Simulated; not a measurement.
# NaScSe2 (I-III-VI2 or I-V-VI2 ordering, started on the rocksalt lattice) (P4/nmm): the gap up the ladder of methods

Wanted: a ladder of band gaps for NaScSe2 (I-III-VI2 or I-V-VI2 ordering, started on the rocksalt lattice) (P4/nmm), from density functionals to G0W0.

Program: an electronic-structure code. Level of theory: density functionals, hybrids and G0W0, plane waves, PAW. Results are calculated unless marked as measured.

The structure was built from a prototype and need not be the compound's stable phase.

## (1) Starting point

Symmetry: P4/nmm, No. 129, tetragonal system. The conventional cell has a = 4.013 Å, b = 4.013 Å, c = 11.700 Å, α = 90.00°, β = 90.00°, γ = 90.00°. Nearest to Na lie 6 Se at 2.87 to 3.30 Å. Se has 1 Sc at 2.46 Å and 5 Na at 2.87 to 3.08 Å nearest. Nearest to Se lie 5 Sc at 2.86 Å and 1 Na at 3.30 Å. Nearest to Sc lie 6 Se at 2.46 to 2.86 Å. It derives from Na1Sc1Se2. Farther neighbours and most contacts between anions are not listed.

As a file:

```cif
data_structure
_symmetry_space_group_name_H-M 'P 1'
_symmetry_Int_Tables_number 1
_cell_length_a 4.0127
_cell_length_b 4.0127
_cell_length_c 11.6996
_cell_angle_alpha 90.000
_cell_angle_beta 90.000
_cell_angle_gamma 90.000
_cell_volume 188.38
loop_
_atom_site_label
_atom_site_type_symbol
_atom_site_fract_x
_atom_site_fract_y
_atom_site_fract_z
_atom_site_occupancy
Na1 Na 0.50000 0.00000 0.88803 1
Se2 Se 0.50000 0.00000 0.15131 1
Na3 Na 0.00000 0.50000 0.11197 1
Se4 Se 0.00000 0.50000 0.39442 1
Sc5 Sc 0.50000 0.00000 0.36115 1
Se6 Se 0.50000 0.00000 0.60558 1
Sc7 Sc 0.00000 0.50000 0.63885 1
Se8 Se 0.00000 0.50000 0.84869 1
```

The structure was relaxed with PBE. The runs that relaxed it are not among those shown. The default PAW set here is soft_2. Its files were made with PBE.

## (2) PBE on the 6×6×2 mesh

Levels along a band path and on the mesh show where this functional puts the band edges.

This step: DFT, PBE, plane waves, PAW.

The input, input.yaml:

```yaml
crystal:
  lattice:
    - [4.0127046193, 0.0, 0.0]
    - [0.0, 4.0127046193, 0.0]
    - [0.0, 0.0, 11.6996061728]
  atoms:
    - { symbol: Na, position: [0.5, 0.0, 0.8880275922] }
    - { symbol: Se, position: [0.5, 0.0, 0.1513099222] }
    - { symbol: Na, position: [0.0, 0.5, 0.1119724078] }
    - { symbol: Se, position: [0.0, 0.5, 0.3944215244] }
    - { symbol: Sc, position: [0.5, 0.0, 0.3611485086] }
    - { symbol: Se, position: [0.5, 0.0, 0.6055784756] }
    - { symbol: Sc, position: [0.0, 0.5, 0.6388514914] }
    - { symbol: Se, position: [0.0, 0.5, 0.8486900778] }
kpoints:
  mp_grid: { grid: [6, 6, 2] }
  band_path:
    path:
      - [[0.0, 0.0, 0.0], [0.0, 0.5, 0.0], [0.5, 0.5, 0.0], [0.0, 0.0, 0.0], [0.0, 0.0, 0.5], [0.0, 0.5, 0.5], [0.5, 0.5, 0.5], [0.0, 0.0, 0.5]]
      - [[0.0, 0.5, 0.0], [0.0, 0.5, 0.5]]
      - [[0.5, 0.5, 0.0], [0.5, 0.5, 0.5]]
    npoints: 10
hamiltonian:
  xc: pbe
scf:
  occupations: { method: fermi_dirac, width: 0.02 }
  n_extra_bands: 6
output:
  eigenvalues: true
  forces: true
  stress: true
  write_density: true
  write_potential: true
  elf: true
  volumetric_format: npy
```

Run with:

```console
dft run input.yaml --threads 4 --pin off --max-ram 17510MiB --backend cpu --events-out ev --progress --plain --runs-dir out
```

Numbers of over 12 decimals in the logs are rounded to 6 here.

The log of the run:

```text
scf.n_extra_bands = 6 over 52 filled bands (N_el = 104.0): the run solves 58 bands
Engine: dft, aarch64-unknown-linux-gnu
Pseudopotentials: kind: paw
Pseudopotential: Na, paw, valence charge 9, recommended cutoff 420 eV (normal), Na.paw
Pseudopotential: Se, paw, valence charge 16, recommended cutoff 420 eV (normal), Se.paw
Pseudopotential: Sc, paw, valence charge 11, recommended cutoff 420 eV (normal), Sc.paw
Functional definition: PBE
  parameter kappa = 0.804
  parameter beta = 0.066725
  exchange = pbe_x(kappa = kappa, mu = beta*pi^2/3)
  correlation = pbe_c(beta = beta)
Crystal: 8 atoms, lattice volume = 188.385 Å³
Basis set: ecut = 420 eV, 3687 PW (Γ), exchange–correlation on 54×54×160 points (8 copies of the dense FFT grid, shifted against one another)
Bands: 58, of which v1, the nominal top of the filled ones, is band 52 counted from 1 (51 counted from 0)
Symmetry: 16 space group operations
Space group: P4/nmm (ITA 129), of the structure as read, at distance tolerance 5.7e-5 Å
k-points: 20 of 72
Non-local potential: Na, projectors of the file, l = 0: 3, l = 1: 2, l = 2: 1
Non-local potential: Se, projectors of the file, l = 0: 2, l = 1: 2, l = 2: 3, l = 3: 1
Non-local potential: Sc, projectors of the file, l = 0: 3, l = 1: 2, l = 2: 3, l = 3: 1
PAW form: soft (Blöchl's): semilocal exchange-correlation on the pseudo side does not see the compensation charge
PAW one-centre angular grid: Na, 110 points (default); XC on 64 Gauss nodes
PAW one-centre angular grid: Se, 590 points (default); XC on 64 Gauss nodes
PAW one-centre angular grid: Sc, 590 points (default); XC on 64 Gauss nodes
Initial density: superposition of atomic densities (neutral atoms: chi_scale 0, normalization atom), corrected by the library's trained network
Initial wavefunctions: pseudopotential atomic-orbital guess
Functional: x = pbe(κ = 0.804, μ = 0.219515), c = pbe(β = 0.066725)
SCF iter   1: F=—  HF=-29132.167311 eV  |F-HF|=—  |Δ(HF+E_count)|=         —  Δρ=2.47e-3  dr2=3.30e-2  ethr=1.77e-3  ⟨swp⟩=6.0  Hψ=4129  notcnv=0
preconditioner: auto → Resta (q_TF=auto, 2.471 Å⁻¹)  ε∞=6.4  [insulator: Δε(μ)=0.307 eV  Ē_g=6.557 eV  σ=0.020 eV  W_gap=1.00  n_scr=56 (ndim 8)  ℏωp=15.3 eV  f_vac=0.037  D(μ)=0.01/eV (n_scr^D=0)  ε∞_Penn≈6.4]
SCF iter   2: F=—  HF=-29132.164054 eV  |F-HF|=—  |Δ(HF+E_count)|=   3.26e-3  Δρ=1.63e-3  dr2=5.15e-3  ethr=3.18e-5  ⟨swp⟩=2.1  Hψ=1562  notcnv=0  defer=30
SCF iter   3: F=—  HF=-29132.163434 eV  |F-HF|=—  |Δ(HF+E_count)|=   6.20e-4  Δρ=8.22e-4  dr2=2.33e-3  ethr=4.95e-6  ⟨swp⟩=2.9  Hψ=2070  notcnv=0  defer=30
SCF iter   4: F=—  HF=-29132.163235 eV  |F-HF|=—  |Δ(HF+E_count)|=   1.99e-4  Δρ=1.98e-4  dr2=8.05e-5  ethr=2.24e-6  ⟨swp⟩=2.0  Hψ=2128  notcnv=0  defer=30
SCF iter   5: F=—  HF=-29132.163139 eV  |F-HF|=—  |Δ(HF+E_count)|=   9.62e-5  Δρ=5.96e-5  dr2=7.11e-6  ethr=7.74e-8  ⟨swp⟩=2.0  Hψ=1426  notcnv=0  defer=30
SCF iter   6: F=—  HF=-29132.163141 eV  |F-HF|=—  |Δ(HF+E_count)|=   2.57e-6  Δρ=1.82e-5  dr2=5.88e-7  ethr=6.83e-9  ⟨swp⟩=2.0  Hψ=2089  notcnv=0  defer=30
SCF iter   7: F=-29132.163142 eV  HF=-29132.163142 eV  |F-HF|=6.15e-8  |Δ(HF+E_count)|=   2.50e-7  Δρ=5.88e-6  dr2=9.46e-8  ethr=9.62e-11  ⟨swp⟩=10.8  Hψ=9471  notcnv=0
SCF 1 converged in 7 iterations: F = -29132.163142 eV  dr2 = 9.46e-8
[...]
NSCF: frozen V_eff on 93 k-points
SCF converged after 7 iterations
Free energy (F): -29132.163142 eV
Harris-Foulkes:  -29132.163142 eV  (|F-HF|=6.15e-8)
Internal energy: -29132.162947 eV  (E = F + TS)
E sigma→0 (E₀):  -29132.163044 eV
Entropy (-TS):   -0.000195 eV (-0.024 meV/atom)
Fermi energy:    6.909938 eV
--- Per-component energies (eV) ---
  E_band       = -2298.201069
  E_kinetic    = 1242.183806
  E_local      = -14256.815689  (includes V_loc(G=0)·N_el)
  E_nonlocal   = -1993.527670
  E_hartree    = 6448.711910
  E_xc         = -708.418363
  E_vxc        = -757.731346  (∫ρ·V_xc dr)
  E_paw        = -10078.980201  (= ΣΔE_a)
  E_vpaw       = 570.276300  (= ΣTr[D̂ρ^β])
  E_aug_tail   = -0.002366  (compensation charges beyond the density's cutoff)
  E_ewald      = -9785.314374
  E_smearing   = -0.000195  (= −TS)
  E_closure    = -0.000000  (closes the sum)
  Σ components = -29132.163142   (vs F -29132.163142, Δ=0.00e0)
--- Forces (eV/Å), atoms counted from 1 ---
  atom   1  Na    -0.00000000     0.00000000     0.00054801
  atom   2  Se     0.00000000     0.00000000     0.00127874
  atom   3  Na    -0.00000000     0.00000000    -0.00054801
  atom   4  Se     0.00000000     0.00000000     0.00114427
  atom   5  Sc     0.00000000    -0.00000000     0.00107315
  atom   6  Se    -0.00000000     0.00000000    -0.00114427
  atom   7  Sc     0.00000000    -0.00000000    -0.00107315
  atom   8  Se    -0.00000000     0.00000000    -0.00127874
  max |Σ_I F_I| component: 4.34e-19 eV/Å
--- Stress (GPa, compression-positive) ---
       -0.018569       0.000000      -0.000000
        0.000000      -0.018569       0.000000
       -0.000000       0.000000       0.014924
  P = ⅓ Tr σ = -0.0074 GPa (-0.074 kbar)
--- Band table (eV; the first three rows and the last of 20) ---
  k-point 0: bands = [... 48 lower, 6.4806, 6.4806, 6.7838, 6.7838, 6.9953, 7.4615, 8.3599, 8.5281, ... 2 higher]
  k-point 1: bands = [... 48 lower, 6.6271, 6.6271, 6.6372, 6.6372, 6.9958, 7.4607, 8.3599, 8.5281, ... 2 higher]
  k-point 2: bands = [... 48 lower, 6.1828, 6.5357, 6.5646, 6.7674, 7.6082, 7.9258, 8.6836, 8.8945, ... 2 higher]
  k-point 19: bands = [... 48 lower, 5.1765, 5.1765, 5.6576, 5.6576, 8.7192, 8.7192, 8.9083, 8.9083, ... 2 higher]
```

It took 10 s on 4 threads of Arm Neoverse V1, shared host; peak memory 0.89 GiB.

In the SCF lines HF is the Harris–Foulkes energy and dr2 the Hartree energy of the density residual, in eV; the loop may stop once dr2 is under the threshold and the program's other checks hold. Hψ counts applications of the Hamiltonian.

Numbers from this step:

```
pressure             : -0.007405 GPa
filled bands         : 52
gap                  : 0.2011 eV
valence top at       : k = (0.000, 0.400, 0.000)
conduction bottom at : Γ
least direct gap     : 0.2115 eV
```

Over mesh and path the gap is 0.201 eV, from k = (0.000, 0.400, 0.000) to k = Γ. The least direct gap found is 0.211 eV, at k = Γ.

## (3) PBE+SOC on the 6×6×2 mesh

This run has two-component orbitals with spin-orbit coupling.

This step: DFT, PBE with spin-orbit coupling, plane waves, PAW.

input.yaml, the sections that differ from step 2:

```yaml
kpoints:
  mp_grid: { grid: [6, 6, 2] }
  band_path:
    path:
      - [0.0, 0.0, 0.0]
      - [0.0, 0.5, 0.0]
      - [0.5, 0.5, 0.0]
      - [0.0, 0.0, 0.5]
      - [0.0, 0.5, 0.5]
      - [0.5, 0.5, 0.5]
      - [0.0, 0.4, 0.0]
    npoints: 1
scf:
  occupations: { method: fermi_dirac, width: 0.02 }
  n_extra_bands: 12
magnetization:
  noncollinear: true
  spin_orbit: true
output:
  eigenvalues: true
  forces: true
  stress: true
# crystal, hamiltonian: as in step 2
```

The log of the run:

```text
[...]
non-collinear run that drives no moment, with spin-orbit: no starting moment large enough to seed its density (crystal.atoms[].spin), no starting occupations that ask for one, no magnetisation constraint and no magnetic field, so the semilocal B_xc is pinned to zero
Crystal: 8 atoms, lattice volume = 188.385 Å³
Basis set: ecut = 420 eV, 3687 PW (Γ), exchange–correlation on 54×54×160 points (8 copies of the dense FFT grid, shifted against one another)
Bands: 116, of which v1, the nominal top of the filled ones, is band 104 counted from 1 (103 counted from 0)
Symmetry: 16 space group operations + 16 with time reversal
[...]
k-points: 20 of 72
Projection manifold: j_resolved (fully-relativistic pseudo-atomic orbitals)
[...]
atom   4  Se    -0.00000000     0.00000000     0.00018912
  atom   5  Sc     0.00000000     0.00000000     0.00901052
  atom   6  Se     0.00000000     0.00000000    -0.00018912
  atom   7  Sc    -0.00000000     0.00000000    -0.00901052
  atom   8  Se     0.00000000     0.00000000     0.00541159
  max |Σ_I F_I| component: 0.00e0 eV/Å
--- Stress (GPa, compression-positive) ---
       -0.023634       0.000000       0.000000
        0.000000      -0.023634      -0.000000
        0.000000      -0.000000       0.038199
  P = ⅓ Tr σ = -0.0030 GPa (-0.030 kbar)
--- Band table (eV; the first three rows and the last of 20) ---
  k-point 0: bands = [... 100 lower, 6.7459, 6.7459, 6.8951, 6.8951, 6.9985, 6.9985, 7.4647, 7.4647, ... 8 higher]
  k-point 1: bands = [... 100 lower, 6.7382, 6.7382, 6.7388, 6.7388, 6.9989, 6.9989, 7.4639, 7.4639, ... 8 higher]
  k-point 2: bands = [... 100 lower, 6.6046, 6.6046, 6.8026, 6.8026, 7.6119, 7.6119, 7.9295, 7.9295, ... 8 higher]
  k-point 19: bands = [... 100 lower, 5.6812, 5.6812, 5.6812, 5.6812, 8.7197, 8.7197, 8.7197, 8.7197, ... 8 higher]
[key lines of the parts left out:]
SCF converged after 11 iterations
Magnetization: |M| = 0.0000 μB,  M = (+0.0000, +0.0000, +0.0000) μB
Free energy (F): -29132.968734 eV
Fermi energy:    6.940710 eV
```

It took 54 s on 4 threads; peak memory 1.8 GiB; 3.5 min of CPU time.

This step gave:

```
pressure             : -0.003023 GPa
gap                  : 0.1034 eV
valence top at       : Γ
conduction bottom at : Γ
least direct gap     : 0.1034 eV
```

Over mesh and listed points the gap is 0.103 eV, direct, at k = Γ. PBE+SOC against PBE: 0.103 − 0.201 = −0.098 eV. Mesh, set of files and cutoff are the same, but the valence top lies at another k point, so this need not be the shift of one pair of states. The spin-orbit run sees mesh and listed points alone, so its gap is an upper bound: the coupling can move an edge off these points, and the change over the zone, its sign included where it is small, is not known.

## (4) HSE06 on the 4×4×2 mesh

HSE06 mixes in a quarter of exact exchange at short range.

This step: DFT, HSE06, plane waves, PAW.

Changes to input.yaml since step 3:

```diff
@@ -15,3 +15,3 @@
 kpoints:
-  mp_grid: { grid: [6, 6, 2] }
+  mp_grid: { grid: [4, 4, 2] }
   band_path:
@@ -27,12 +27,11 @@
 hamiltonian:
-  xc: pbe
+  xc: hse06
 scf:
-  occupations: { method: fermi_dirac, width: 0.02 }
-  n_extra_bands: 12
-magnetization:
-  noncollinear: true
-  spin_orbit: true
+  occupations: { method: fixed }
+  n_extra_bands: 6
 output:
   eigenvalues: true
-  forces: true
-  stress: true
+  write_density: true
+  write_potential: true
+  elf: true
+  volumetric_format: npy
```

The log of the run:

```text
[...]
davidson cushion auto → on  (no smearing: the cushion is to keep the highest requested band from converging to the state above it; pin scf.eigensolver.cushion to override)
Crystal: 8 atoms, lattice volume = 188.385 Å³
Basis set: ecut = 420 eV, 3687 PW (Γ)
Bands: 58, of which v1, the nominal top of the filled ones, is band 52 counted from 1 (51 counted from 0)
Symmetry: 16 space group operations
[...]
k-points: 12 of 32
[...]
E sigma→0 (E₀):  -29139.717049 eV
Fermi energy:    6.349006 eV
[...]
--- Band table (eV; the first three rows and the last of 12) ---
  k-point 0: bands = [... 48 lower, 6.0145, 6.0145, 6.3490, 6.3490, 7.2729, 7.8446, 8.7455, 8.9611, ... 2 higher]
  k-point 1: bands = [... 48 lower, 6.1692, 6.1692, 6.1940, 6.1940, 7.2735, 7.8436, 8.7455, 8.9610, ... 2 higher]
  k-point 2: bands = [... 48 lower, 5.2360, 5.8211, 6.1437, 6.3454, 8.5064, 8.7598, 9.2713, 9.2842, ... 2 higher]
  k-point 11: bands = [... 48 lower, 4.5475, 4.5475, 5.0070, 5.0070, 9.1087, 9.1087, 9.4274, 9.4274, ... 2 higher]
[key lines of the parts left out:]
Free energy (F): -29139.717049 eV
```

The job ended after 2.1 min (4 threads; peak memory 3.5 GiB; 7.6 min of CPU time).

Numbers from this step:

```
gap                     : 0.9115 eV
valence top at          : k = (0.000, 0.400, 0.000)
conduction bottom at    : Γ
least direct gap        : 0.9239 eV
exact-exchange fraction : 0.25
```

Over mesh and listed points the gap is 0.911 eV, from k = (0.000, 0.400, 0.000) to k = Γ. The least direct gap found is 0.924 eV, at k = Γ. On the 4×4×2 mesh alone the same run gives 0.924 eV, so that mesh misses an edge of HSE06: 0.924 − 0.911 = +0.013 eV. HSE06 against PBE: 0.911 − 0.201 = +0.710 eV. The runs also differ in mesh (6×6×2 and 4×4×2) and occupations, so how much of this comes from the functional alone is not known. The program's warnings for this run: metallic iterate.

## (5) G0W0@PBE, 4×4×2 mesh, 562 empty bands, screening to 120 eV

G0W0 replaces the xc potential by a self-energy built once from the orbitals of the start. Levels are corrected in the window of bands that the input names, at points of the mesh.

This step: G0W0 on PBE, plane waves, PAW.

Changes to input.yaml since step 4:

```diff
@@ -16,22 +16,11 @@
   mp_grid: { grid: [4, 4, 2] }
-  band_path:
-    path:
-      - [0.0, 0.0, 0.0]
-      - [0.0, 0.5, 0.0]
-      - [0.5, 0.5, 0.0]
-      - [0.0, 0.0, 0.5]
-      - [0.0, 0.5, 0.5]
-      - [0.5, 0.5, 0.5]
-      - [0.0, 0.4, 0.0]
-    npoints: 1
 hamiltonian:
-  xc: hse06
+  xc: pbe
 scf:
   occupations: { method: fixed }
-  n_extra_bands: 6
-output:
-  eigenvalues: true
-  write_density: true
-  write_potential: true
-  elf: true
-  volumetric_format: npy
+gw:
+  n_empty_bands: 562
+  ecut_chi: 120.0
+  qp_bands: [v2, c2]
+  qp_kpoints: band_edges
+  screening: { model: contour_deformation }
```

The log of the run:

```text
[...]
Crystal: 8 atoms, lattice volume = 188.385 Å³
Basis set: ecut = 420 eV, 3687 PW (Γ)
Bands: 63, of which v1, the nominal top of the filled ones, is band 52 counted from 1 (51 counted from 0)
Symmetry: 16 space group operations
[...]
k-points: 12 of 32
[...]
1    54      7.4618    -8.3151    -5.8484   -14.9765  0.6801     8.2193     8.2749  root
[...]
10    51      5.7163   -17.6067     2.1135   -14.6787  0.6947     4.9576     4.9017  root
    10    52      5.7163   -17.6067     2.1135   -14.6787  0.6947     4.9576     4.9017  root
    10    53      8.4436    -9.1503    -5.1069   -14.9799  0.6807     9.1061     9.1662  root
    10    54      8.4436    -9.1503    -5.1069   -14.9799  0.6807     9.1061     9.1662  root
[key lines of the parts left out:]
SCF converged after 7 iterations
Free energy (F): -29132.128579 eV
Fermi energy:    6.786617 eV
```

Wall time 15 min (4 threads); peak memory 3 GiB.

This step gave:

- bands summed: 614
- RPA ε∞ on this mesh (eigenvalues): 6.327, 9.820, 9.820
- plane waves in the screening matrix: 553
- G0W0 gap over the corrected points: 1.594 eV
- k of the valence top: 0, 0, 0
- k of the conduction bottom: 0, 0, 0
- starting gap on the mesh: 0.2104 eV
- Z at the valence top: 0.6930
- Z at the conduction bottom: 0.6948
- least direct G0W0 gap over the corrected points: 1.594 eV

Over 9 of 12 irreducible mesh points the G0W0 gap is 1.594 eV, direct, at k = Γ. The PBE gap of this run on the mesh is 0.210 eV. The two states that bound the G0W0 gap lie that far apart at the start, so the correction of the gap is 1.594 − 0.210 = +1.384 eV.

(Part 1 of 2 ends here.)

[Paths, hosts, dates, memory and timing lines, banners, echoed tables and standing remarks are left out of the program output.]

[Logs are printed without paths, hosts, clocks, repeated set-up lines and the standing remarks that a program may print on its own settings, such as how far it seeks lower states.]

[Runs of the session that timed out or met a known fault of the program may be left out.]

[Cells called generated may have been cut or substituted from an entry of the Crystallography Open Database or the Materials Project.]

[Hosts, paths, dates, database ids (printed as entryN), source tags and the programs' standing remarks are cut or masked in the printed files.]

[Where an RPA ε∞ is given, it is that of the G0W0 mesh and is not shown converged in it. Names of k-points follow the symmetry that the program found, which can be lower than the space group named. Band edges on a path are those of the sampled points; other points can move an edge, and change direct to indirect where valleys lie close.]

[Hybrid gaps are those of their k-mesh and are not shown converged in it.]
